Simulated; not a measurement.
# Charge trapping in a frame of liquid gamma-butyrolactone from 300 K (120 atoms), part 2 of 4

Does an extra electron or hole in a frame of liquid gamma-butyrolactone from 300 K (120 atoms) stay spread out, or do the atoms trap it?

Kohn-Sham DFT, r2SCAN+D3(BJ), PAW (set soft_2), plane waves.

The cell: 20 O, 40 C and 60 H. The network of contacts between molecules at the start is that of the classical potential that made the cell. Only the Γ point is sampled, in a cell whose shortest periodic width is 11 Å. The liquid is relaxed first.

So far. Step 2 (Single point at the start): The r.m.s. force at the start is 1.0 eV/Å. Step 3 (Relaxation): The relaxation converged after 23 steps, 6.08 eV below its start, with a largest force component of 0.041 eV/Å.

## Step 4: Single point at the relaxed geometry

The electronic structure is read at the final geometry, in a run of its own.

Input file input.yaml:

```yaml
crystal:
  lattice:
    - [10.81536, 0.0, 0.0]
    - [0.0, 10.81536, 0.0]
    - [0.0, 0.0, 10.81536]
  atoms:
    - { symbol: O, position: [0.26243, 0.61066, 0.87926] }
    - { symbol: C, position: [0.17173, 0.5655, 0.83244] }
    - { symbol: C, position: [0.15804, 0.44339, 0.76727] }
    - { symbol: C, position: [0.01916, 0.42034, 0.77079] }
    - { symbol: C, position: [0.96956, 0.55207, 0.76705] }
    - { symbol: O, position: [0.06208, 0.62584, 0.8316] }
    [... 108 atom lines left out ...]
    - { symbol: H, position: [0.03555, 0.35941, 0.32682] }
    - { symbol: H, position: [0.98027, 0.40612, 0.47056] }
    - { symbol: H, position: [0.94864, 0.15146, 0.35108] }
    - { symbol: H, position: [0.98178, 0.18229, 0.50777] }
    - { symbol: H, position: [0.77048, 0.25306, 0.54561] }
    - { symbol: H, position: [0.74082, 0.13754, 0.432] }
kpoints:
  mp_grid: { grid: [1, 1, 1] }
hamiltonian:
  xc: r2scan
  dispersion: d3bj
scf:
  occupations: { method: gaussian, width: 0.05 }
output:
  forces: true
  stress: true
  populations: true
  dos:
    method: { smearing: { sigma: 0.08 } }
    de: 0.1
    projected: { site_lists: { C: [C], H: [H], O: [O] } }
  eigenvalues: true
  write_density: true
  write_potential: true
  volumetric_format: npy
```

On the command line:

```sh
$ dft run input.yaml --threads 4 --pin off --max-ram 8192MiB --backend cpu --events-out ev --progress --plain --runs-dir out
```

Numbers of over 12 decimals in the logs are rounded to 6 here.

Output:

```text
[...]
Crystal: 120 atoms, lattice volume = 1265.094 Å³
Basis set: ecut = 500 eV, 31967 PW (Γ), exchange–correlation on 320×320×320 points (64 copies of the dense FFT grid, shifted against one another)
Bands: 290, of which v1, the nominal top of the filled ones, is band 170 counted from 1 (169 counted from 0)
Symmetry: 1 space group operations
[...]
k-points: 1
[...]
SCF iter   1: F=—  HF=-22396.414852 eV  |F-HF|=—  |Δ(HF+E_count)|=         —  Δρ=1.01e-2  dr2=1.30e0  dr2_τ=1.07e1  ethr=1.77e-3  ⟨swp⟩=6.0  Hψ=1339  notcnv=0  defer=29
[...]
SCF iter  10: F=-22395.220998 eV  HF=-22395.220997 eV  |F-HF|=3.22e-7  |Δ(HF+E_count)|=   1.49e-6  Δρ=1.67e-6  dr2=5.46e-8  dr2_τ=4.38e-9  ethr=2.94e-11  ⟨swp⟩=19.0  Hψ=2549  notcnv=0
SCF 1 converged in 10 iterations: F = -22395.220998 eV  dr2 = 5.46e-8
[...]
WARN: The input density's exchange-correlation potential varies sharply where the density is thin. Do not read a vacuum level from v_tot or v_xc, or from such a field of the output density. On a cell that repeats whose density bears no net charge and no dipole along the vacuum's axis use v_es (v_loc + v_h of the components); [...]
SCF converged after 10 iterations
Free energy (F): -22395.220998 eV
[...]
Internal energy: -22395.220998 eV  (E = F + TS)
E sigma→0 (E₀):  -22395.220998 eV
Fermi energy:    1.274738 eV
[...]
--- Forces (eV/Å), atoms counted from 1 ---
  atom   1  O      0.00628372     0.00493667     0.00488935
  atom   2  C     -0.00022688     0.02125163     0.01505991
  atom   3  C     -0.00911168    -0.02282960    -0.00327501
  atom   4  C      0.01034312     0.00765926     0.00300906
  atom   5  C      0.02253718     0.02090683     0.01462233
  atom   6  O     -0.00807048    -0.01757195    -0.00727915
  atom   7  H      0.00418734    -0.00478942    -0.00966303
  atom   8  H     -0.00134616     0.00434113     0.00037647
  atom   9  H     -0.00614297    -0.00830914    -0.01446761
  atom  10  H     -0.00566940    -0.00541910     0.01087380
  atom  11  H     -0.01360132    -0.00080571     0.00746588
  atom  12  H     -0.00276668    -0.00028693    -0.01182863
  atom  13  O     -0.00098277     0.00470518     0.00023660
  atom  14  C     -0.00258385     0.00245819     0.00106077
[...]
atom 119  H      0.00506684    -0.00150424    -0.01378175
  atom 120  H      0.00072960     0.00323472     0.00394762
  max |Σ_I F_I| component: 7.55e-5 eV/Å
--- Stress (GPa, compression-positive) ---
       -0.478472      -0.017434      -0.102512
       -0.017434      -0.522527      -0.014407
       -0.102512      -0.014407      -0.461687
  P = ⅓ Tr σ = -0.4876 GPa (-4.876 kbar)
--- Band table (eV) ---
[...]
--- Löwdin populations: 120 sites ---
  site symbol       q [e]
     0      O      6.4284
     1      C      3.3932
     2      C      4.3370
[...]
119      H      0.7960
  spilling = 0.013307 (of n_electrons = 340.000000)
```

Run time: 23 s. Hardware: 4 threads of Intel Xeon Platinum 8559C (Emerald Rapids), shared host; peak memory 3 GiB.

The program notes that the exchange-correlation potential is rough where the density is thin.

Numbers from this run:

```
free energy                                      : -22395.2210 eV
free energy per atom                             : -186.6268 eV/atom
SCF cycles                                       : 10
pressure                                         : -0.4876 GPa
r.m.s. force component                           : 0.00837 eV/Å
longest force                                    : 0.04098 eV/Å
Fermi energy                                     : 1.275 eV
gap (highest filled to lowest empty level) : 5.33 eV
spilling of the projection                       : 0.01331
```

Löwdin charges by element and coordination (they lack the spilled electrons, 0.038 e an atom on average):

```
element  coordination  atoms  mean charge (e)  spread   least     most
      C           all     40          -0.0135   0.374  -0.343    0.611
      C             3     10            0.605  0.0041   0.599    0.611
      C             4     30           -0.220   0.126  -0.343  -0.0357
      H           all     60            0.206  0.0124   0.176    0.229
      O           all     20           -0.366  0.0657  -0.436   -0.291
      O             1     10           -0.431  0.0045  -0.436   -0.421
      O             2     10           -0.300  0.0049  -0.308   -0.291
```

Density of states as counts of states in windows of 1 eV (from the Fermi level), total and the larger projections:

| from (eV) | to (eV) | total | C p | O p | H s | C s |
| --- | --- | --- | --- | --- | --- | --- |
| -14 | -13 | 0.0 | 0.0 | 0.0 | 0.0 | 0.0 |
| -13 | -12 | 19.5 | 6.5 | 3.2 | 4.0 | 5.5 |
| -12 | -11 | 0.5 | 0.2 | 0.1 | 0.1 | 0.2 |
| -11 | -10 | 20.0 | 6.8 | 4.7 | 2.5 | 3.4 |
| -10 | -9 | 21.8 | 12.4 | 4.6 | 3.6 | 0.4 |
| -9 | -8 | 19.8 | 8.5 | 5.7 | 3.3 | 0.7 |
| -8 | -7 | 31.9 | 12.9 | 10.9 | 5.2 | 1.0 |
| -7 | -6 | 45.6 | 23.5 | 12.9 | 7.2 | 0.5 |
| -6 | -5 | 30.3 | 17.1 | 7.9 | 4.2 | 0.4 |
| -5 | -4 | 30.5 | 13.6 | 8.7 | 7.3 | 0.1 |
| -4 | -3 | 22.3 | 2.8 | 16.3 | 2.8 | 0.1 |
| -3 | -2 | 17.7 | 2.9 | 13.9 | 0.4 | 0.2 |
| -2 | 2 | 0.0 | 0.0 | 0.0 | 0.0 | 0.0 |
| 2 | 3 | 5.7 | 2.8 | 1.8 | 0.7 | 0.0 |
| 3 | 4 | 17.0 | 7.8 | 4.7 | 2.5 | 0.5 |
| 4 | 5 | 16.8 | 3.5 | 0.5 | 4.8 | 2.2 |

The curve was stored every 0.10 eV, coarse against its broadening of 0.08 eV, so these counts are rough.

Between -26 and -14 eV lie 80 more states.

The levels nearest the highest filled one (over half full), pooled over k-points and spins:

```csv
level less the highest filled one (eV),occupation
-0.185,2
-0.152,2
-0.117,2
-0.0878,2
-0.038,2
0,2
5.33,0
5.59,0
5.67,0
5.68,0
5.71,0
5.76,0
```

Electrostatic potential energy in the ac plane at fractional y = 0.359, with atoms of H and O and C within 0.2 Å of it. With pseudopotentials it is smooth inside the atoms' cores, unlike the true potential.

Values in eV, 13 rows by 16 columns, each cell a mean:
```
  4   5   2  -3   3   5   4   3   0  -8 -14 -41 -19   4   5   5
 -9   4   4   1   3   5   5   5   3  -1 -18 -20  -1   5   4  -8
 -9   1   0 -20   0   5   5   6   4  -1 -27 -31  -3   6   5  -2
-12   2   2   3   4   3  -2   4   6   5  -3 -38 -19   6   5 -12
 -1   5   5   5   4  -4 -21   2   5   6   6   1   4   6   5  -3
  4   5   6   5   2 -18 -26   0   4   5   6   6   5   5   5   4
  2   5   6   6   4  -3  -2   3   5   5   6   5   4   4   2  -2
-11   4   5   5   5   4   4   5   5   6   6  -4 -10  -5 -14 -36
-27  -4   4   5   4   4   4   5   5   6   6  -9 -24 -38 -18 -21
  0   2   4   4  -1 -13   3   5   5   5   6   5   1  -6   0   3
  4   2  -2   0   0  -3   4   5   5   3   3   5   5   5   5   5
  4   0 -26 -20   1   4   5   5   2 -12  -5   4   5   5   6   5
  5   3  -6 -18   2   4   4   4  -6 -41 -24 -10  -1   5   6   6
```
Columns run along a (10.8 Å; values clipped at the 3rd and 97th percentile), rows up along c (10.8 Å). Atoms in or near the plane, at fractional coordinates: H at (0.22, 0.81), H at (0.99, 0.69), H at (0.99, 0.86), H at (0.39, 0.67), H at (0.20, 0.01), H at (0.32, 0.24), O at (0.73, 0.73), C at (0.72, 0.96), C at (0.60, 0.03), C at (0.96, 0.39), H at (0.04, 0.33).

Valence density in the ac plane at fractional y = 0.359, with atoms of H and O and C within 0.2 Å of it. It is the smooth field of the valence electrons, not physical close to the nuclei.

Ten steps, logarithmic in the rise over the least value, from '_' (0.0 e/Å³) to '@' (6.1 e/Å³), each cell a mean:
```
______..::--==--..____..::::--==++++****######**==::________
....____........______....::::------==++**##**++--..____....
==--............________......::----==++****++==::____..::==
**==--::::--==--::__________..--==++++**##**++--..____..--**
**++==--==++**++::..________..--====++**####**==::..__..--++
**++==--====++==::__________..::::----++##@@@@##==..__..--++
**++----------::....::::::..______..::==##@@@@%%==....::==**
++==::............::==**++--..______..--++####++--..__..==**
::....____........--++****==::________..::----::..______::--
____________....::==******==::..__________....______________
..__________....::==**##**==::....______________________....
::..__________..::==****++--::....____________..____....----
==::..__________..::--==--::..__________....::::....::--++**
**==::______________......____________..::==++++==--==++**##
**++--..______________________________..==##%%##******######
##**==::______________________________..==**%%%%######******
++**==..________..::::..______________..::==++++****++++====
::::....____..::--++==::..________________..::----==--::::::
____....::::::--==**++--..____________________..........____
__..::==============--::________..::::::..__________________
__..--++##**++==----::..______..::==++==::..________________
__..--++**##**==--....______..::==****++--::..______________
____::--++****==::..________..--++####**++----::..__________
____..::==****==::______....::==**######****++==--..________
```
Columns run along a (10.8 Å), rows up along c (10.8 Å). Atoms in or near the plane, at fractional coordinates: H at (0.22, 0.81), H at (0.99, 0.69), H at (0.99, 0.86), H at (0.39, 0.67), H at (0.20, 0.01), H at (0.32, 0.24), O at (0.73, 0.73), C at (0.72, 0.96), C at (0.60, 0.03), C at (0.96, 0.39), H at (0.04, 0.33).

Between filled and empty levels lie 5.33 eV (at Γ alone); a semilocal functional tends to put such gaps too low. In a disordered cell it changes from sample to sample and from frame to frame. Mean Löwdin charges: C -0.01, H +0.21, O -0.37 e (they miss 1.3 % of the electrons, so they add up to more than the cell's charge). The largest share in the top eV of filled states is O p (77 % of the projected weight), and in the lowest eV of empty states C p (51 % of the projected weight).

## Step 5: An extra electron, atoms held

The electron count changes by one with the atoms held: a vertical process, on a uniform background, with spin and a narrow Fermi–Dirac smearing. Its energy against the neutral cell hangs on the program's zero of potential.

input.yaml, the sections that differ from step 4:

```yaml
crystal:
  lattice:
    - [10.81536, 0.0, 0.0]
    - [0.0, 10.81536, 0.0]
    - [0.0, 0.0, 10.81536]
  atoms:
    [... the 120 atom lines of step 4 ...]
total_charge: -1
scf:
  occupations: { method: fermi_dirac, width: 0.01 }
  lower_state_search: "off"
magnetization:
  spin_polarized: true
  initial_magnetization: 1
# kpoints, hamiltonian, output: as in step 4
```

Output:

```text
[...]
Crystal: 120 atoms, lattice volume = 1265.094 Å³
Basis set: ecut = 500 eV, 31967 PW (Γ), exchange–correlation on 320×320×320 points (64 copies of the dense FFT grid, shifted against one another)
Bands: 291, of which v1, the nominal top of the filled ones, is band 171 counted from 1 (170 counted from 0)
Symmetry: 1 space group operations
[...]
k-points: 1
[...]
Starting moments: Σ|m| = 1 μB on 120 of 120 sites
[...]
SCF iter   1: F=-22324.937175 eV  HF=-22448.791121 eV  |F-HF|=1.24e2  |Δ(HF+E_count)|=         —  Δρ=5.67e-2 (↑5.63e-2 ↓5.67e-2)  dr2=1.88e2  dr2_τ=5.21e0  dr2_m=8.82e-2  M=1.000 μB ∫|m|=1.023 μB  β_m=1.00  ethr=3.10e-3  ⟨swp⟩=6.0  Hψ=2720  notcnv=0  defer=22
[...]
spin=Collinear: Resta preconditioning applied to the charge; magnetization (m = ρ↑ − ρ↓) channel mixes plain (no charge-response kernel on spin).
SCF iter   2: F=-22371.763624 eV  HF=-22408.858467 eV  |F-HF|=3.71e1  |Δ(HF+E_count)|=         —  Δρ=3.62e-2 (↑3.61e-2 ↓3.62e-2)  dr2=6.82e1  dr2_τ=5.42e-1  dr2_m=2.26e-2  M=1.000 μB ∫|m|=1.086 μB  β_m=0.30  ethr=3.10e-3  ⟨swp⟩=3.0  Hψ=1005  notcnv=0  defer=222
[...]
SCF iter  21: F=-22388.488565 eV  HF=-22391.274300 eV  |F-HF|=2.79e0  |Δ(HF+E_count)|=   1.72e-2  Δρ=7.01e-3 (↑7.01e-3 ↓3.15e-3)  dr2=3.22e0  dr2_τ=3.84e-3  dr2_m=5.15e-2  M=1.000 μB ∫|m|=1.232 μB  β_m=1.20  ethr=4.42e-5  ⟨swp⟩=2.0  Hψ=501  notcnv=0  defer=221
[...]
spin-set hold released at iteration 21 (site moments' squared step at or under half its running peak, from the soft ceiling on): the magnetisation degrees of freedom join the quasi-Newton model from the next iteration; the mixer history was flushed
SCF iter  22: F=-22388.425607 eV  HF=-22390.943728 eV  |F-HF|=2.52e0  |Δ(HF+E_count)|=   3.31e-1  Δρ=1.04e-2 (↑1.04e-2 ↓3.89e-3)  dr2=3.44e0  dr2_τ=8.71e-2  dr2_m=3.96e-1  M=0.457 μB ∫|m|=0.835 μB  β_m=1.20  ethr=4.42e-5  ⟨swp⟩=4.0  Hψ=1176  notcnv=0  defer=221  κ⁻¹=1.0e0(r=1)
SCF iter  23: F=-22390.314759 eV  HF=-22391.094327 eV  |F-HF|=7.80e-1  |Δ(HF+E_count)|=   1.51e-1  Δρ=6.32e-3 (↑6.32e-3 ↓1.37e-3)  dr2=1.15e0  dr2_τ=3.18e-2  dr2_m=1.33e-1  M=0.688 μB ∫|m|=0.972 μB  β_m=1.20  ethr=4.42e-5  ⟨swp⟩=3.0  Hψ=1172  notcnv=0  defer=221  κ⁻¹=2.2e-1(r=2)
[...]
SCF iter  59: F=-22391.106960 eV  HF=-22391.106960 eV  |F-HF|=8.44e-10  |Δ(HF+E_count)|=   1.20e-8  Δρ=7.93e-7 (↑7.93e-7 ↓3.59e-7)  dr2=2.45e-8  dr2_τ=3.06e-10  dr2_m=1.57e-9  M=1.000 μB ∫|m|=1.166 μB  β_m=1.20  ethr=1.53e-11  ⟨swp⟩=6.0  Hψ=2671  notcnv=0  κ⁻¹=4.0e-4(r=8)
SCF iter  60: F=-22391.106960 eV  HF=-22391.106960 eV  |F-HF|=3.80e-9  |Δ(HF+E_count)|=   7.82e-9  Δρ=3.54e-7 (↑3.54e-7 ↓2.26e-7)  dr2=4.95e-9  dr2_τ=6.81e-11  dr2_m=2.63e-10  M=1.000 μB ∫|m|=1.166 μB  ethr=7.19e-12  ⟨swp⟩=6.0  Hψ=2666  notcnv=0
SCF 1 converged in 60 iterations: F = -22391.106960 eV  dr2 = 4.95e-9
[...]
this state was not tested for a lower state beside it, because the mixer in use, unlike msr1, does not test its closes by its own steps (another_mixer; see scf.mixing.algorithm and scf.lower_state_search)
SCF converged after 60 iterations
Magnetization: 1.0000 μB (171.0000 up, 170.0000 down)
Absolute magnetization: 1.1694 μB (∫|ρ↑−ρ↓|, with the PAW one-centre terms)
[...]
Per-site moments (μB) at R_I (Å): [(0.000118288, 0.497954), (0.00251254, 0.497954), (-9.322978956615065e-5, 0.448844), (2.2270993964889354e-5, 0.448268), (2.4253999390671513e-5, [...]
Free energy (F): -22391.106960 eV
[...]
Internal energy: -22391.097950 eV  (E = F + TS)
E sigma→0 (E₀):  -22391.102455 eV
Entropy (-TS):   -0.009010 eV (-0.075 meV/atom)
Fermi energy:    4.156938 eV
[...]
Σ components = -22391.106960   (vs F -22391.106960, Δ=0.00e0)
--- Forces (eV/Å), atoms counted from 1 ---
  atom   1  O      0.01013551     0.00981536    -0.00220447
  atom   2  C      0.04531842    -0.03303991    -0.00401386
  atom   3  C      0.00901178    -0.03257472    -0.00922989
  atom   4  C      0.00658841    -0.00021585     0.01975878
[...]
atom 120  H      0.00120568    -0.00202592     0.00567316
  max |Σ_I F_I| component: 6.23e-5 eV/Å
--- Stress (GPa, compression-positive) ---
       -0.345583      -0.045340      -0.025756
       -0.045340      -0.307649      -0.061979
       -0.025756      -0.061979      -0.302893
  P = ⅓ Tr σ = -0.3187 GPa (-3.187 kbar)
--- Band table (eV) ---
[...]
--- Löwdin populations: 120 sites ---
  site symbol       q [e]    m [muB]
     0      O      6.4296     0.0005
     1      C      3.3973     0.0077
     2      C      4.3396    -0.0006
[...]
119      H      0.7982     0.0005
  spilling = 0.013494 (of n_electrons = 341.000000)
```

Run time: 4.2 min. Hardware: 4 threads; peak memory 4.3 GiB; 17 min of CPU time.

The program notes that the stability of the SCF solution was not settled.

An extra electron, atoms held: the energy stands 4.11 eV above that of the reference, with a moment of 1.00 μB.

The levels nearest the highest filled one (over half full), pooled over k-points and spins:

| level less the highest filled one (eV) | occupation |
| --- | --- |
| -5.35 | 1 |
| -5.34 | 1 |
| -5.33 | 1 |
| 0 | 0.851 |
| 0.036 | 0.135 |
| 0.0611 | 0.013 |
| 0.0839 | 0.001 |
| 0.0882 | 0.001 |

Spin density in the ac plane at fractional y = 0.359, with atoms of H and O and C within 0.2 Å of it.

Values in units of 1e-2 e/Å³, 13 rows by 16 columns, each cell a mean:
```
 0.0  0.0  0.1  0.3  0.2  0.1  0.0  0.0  0.0  0.1  0.0 -0.3  0.0  0.0  0.0  0.0
 0.0  0.0  0.0  0.0  0.0  0.0  0.0  0.0  0.0  0.2  1.5  0.1  0.0  0.0  0.0  0.0
 0.0  0.0  0.0  0.0  0.0  0.0  0.0  0.0  0.0  0.2  2.2  0.4  0.0  0.0  0.0  0.0
 0.0  0.0  0.0  0.0  0.0  0.0  0.0  0.0  0.0  0.0  0.0  0.8  0.1  0.0  0.0  0.0
 0.0  0.0  0.0  0.0  0.0  0.0  0.0  0.0  0.0  0.0  0.0  0.0  0.0  0.0  0.0  0.0
 0.0  0.0  0.0  0.0  0.0  0.0  0.0  0.0  0.0  0.0  0.0  0.0  0.0  0.0  0.0  0.0
 0.2  0.0  0.0  0.0  0.0  0.0  0.0  0.0  0.0  0.0  0.0  0.0  0.0  0.1  0.0  0.1
 0.0  0.0  0.0  0.0  0.0  0.0  0.0  0.0  0.0  0.0  0.0  0.2  0.1  0.3 -0.1 -0.2
 0.1  0.2  0.1  0.1  0.1  0.1  0.1  0.0  0.0  0.0  0.0  0.0  0.0  1.6  0.7 -0.1
 0.1  0.1  0.1  0.1  0.1  0.2  0.1  0.0  0.0  0.0  0.0  0.0  0.1  1.1  0.6  0.0
 0.0  0.0 -0.1 -0.1  0.0  0.0  0.0  0.0  0.0  0.0  0.0  0.0  0.0  0.0  0.0  0.0
 0.0 -0.1 -0.7 -0.4  0.0  0.1  0.0  0.0  0.0  0.0  0.0  0.0  0.0  0.0  0.0  0.0
 0.0  0.0  0.1  0.5  0.2  0.1  0.0  0.0  0.0  0.1  0.1 -0.1  0.0  0.0  0.1  0.0
```
Columns run along a (10.8 Å), rows up along c (10.8 Å). Atoms in or near the plane, at fractional coordinates: H at (0.22, 0.81), H at (0.99, 0.69), H at (0.99, 0.86), H at (0.39, 0.67), H at (0.20, 0.01), H at (0.32, 0.24), O at (0.73, 0.73), C at (0.72, 0.96), C at (0.60, 0.03), C at (0.96, 0.39), H at (0.04, 0.33).

[end of part 2 of 4]

[Logs are printed without paths, hosts, clocks, repeated set-up lines and the standing remarks that a program may print on its own settings, such as how far it seeks lower states.]

[Hosts, paths, dates, database ids (printed as entryN), source tags and the programs' standing remarks are cut or masked in the printed files.]
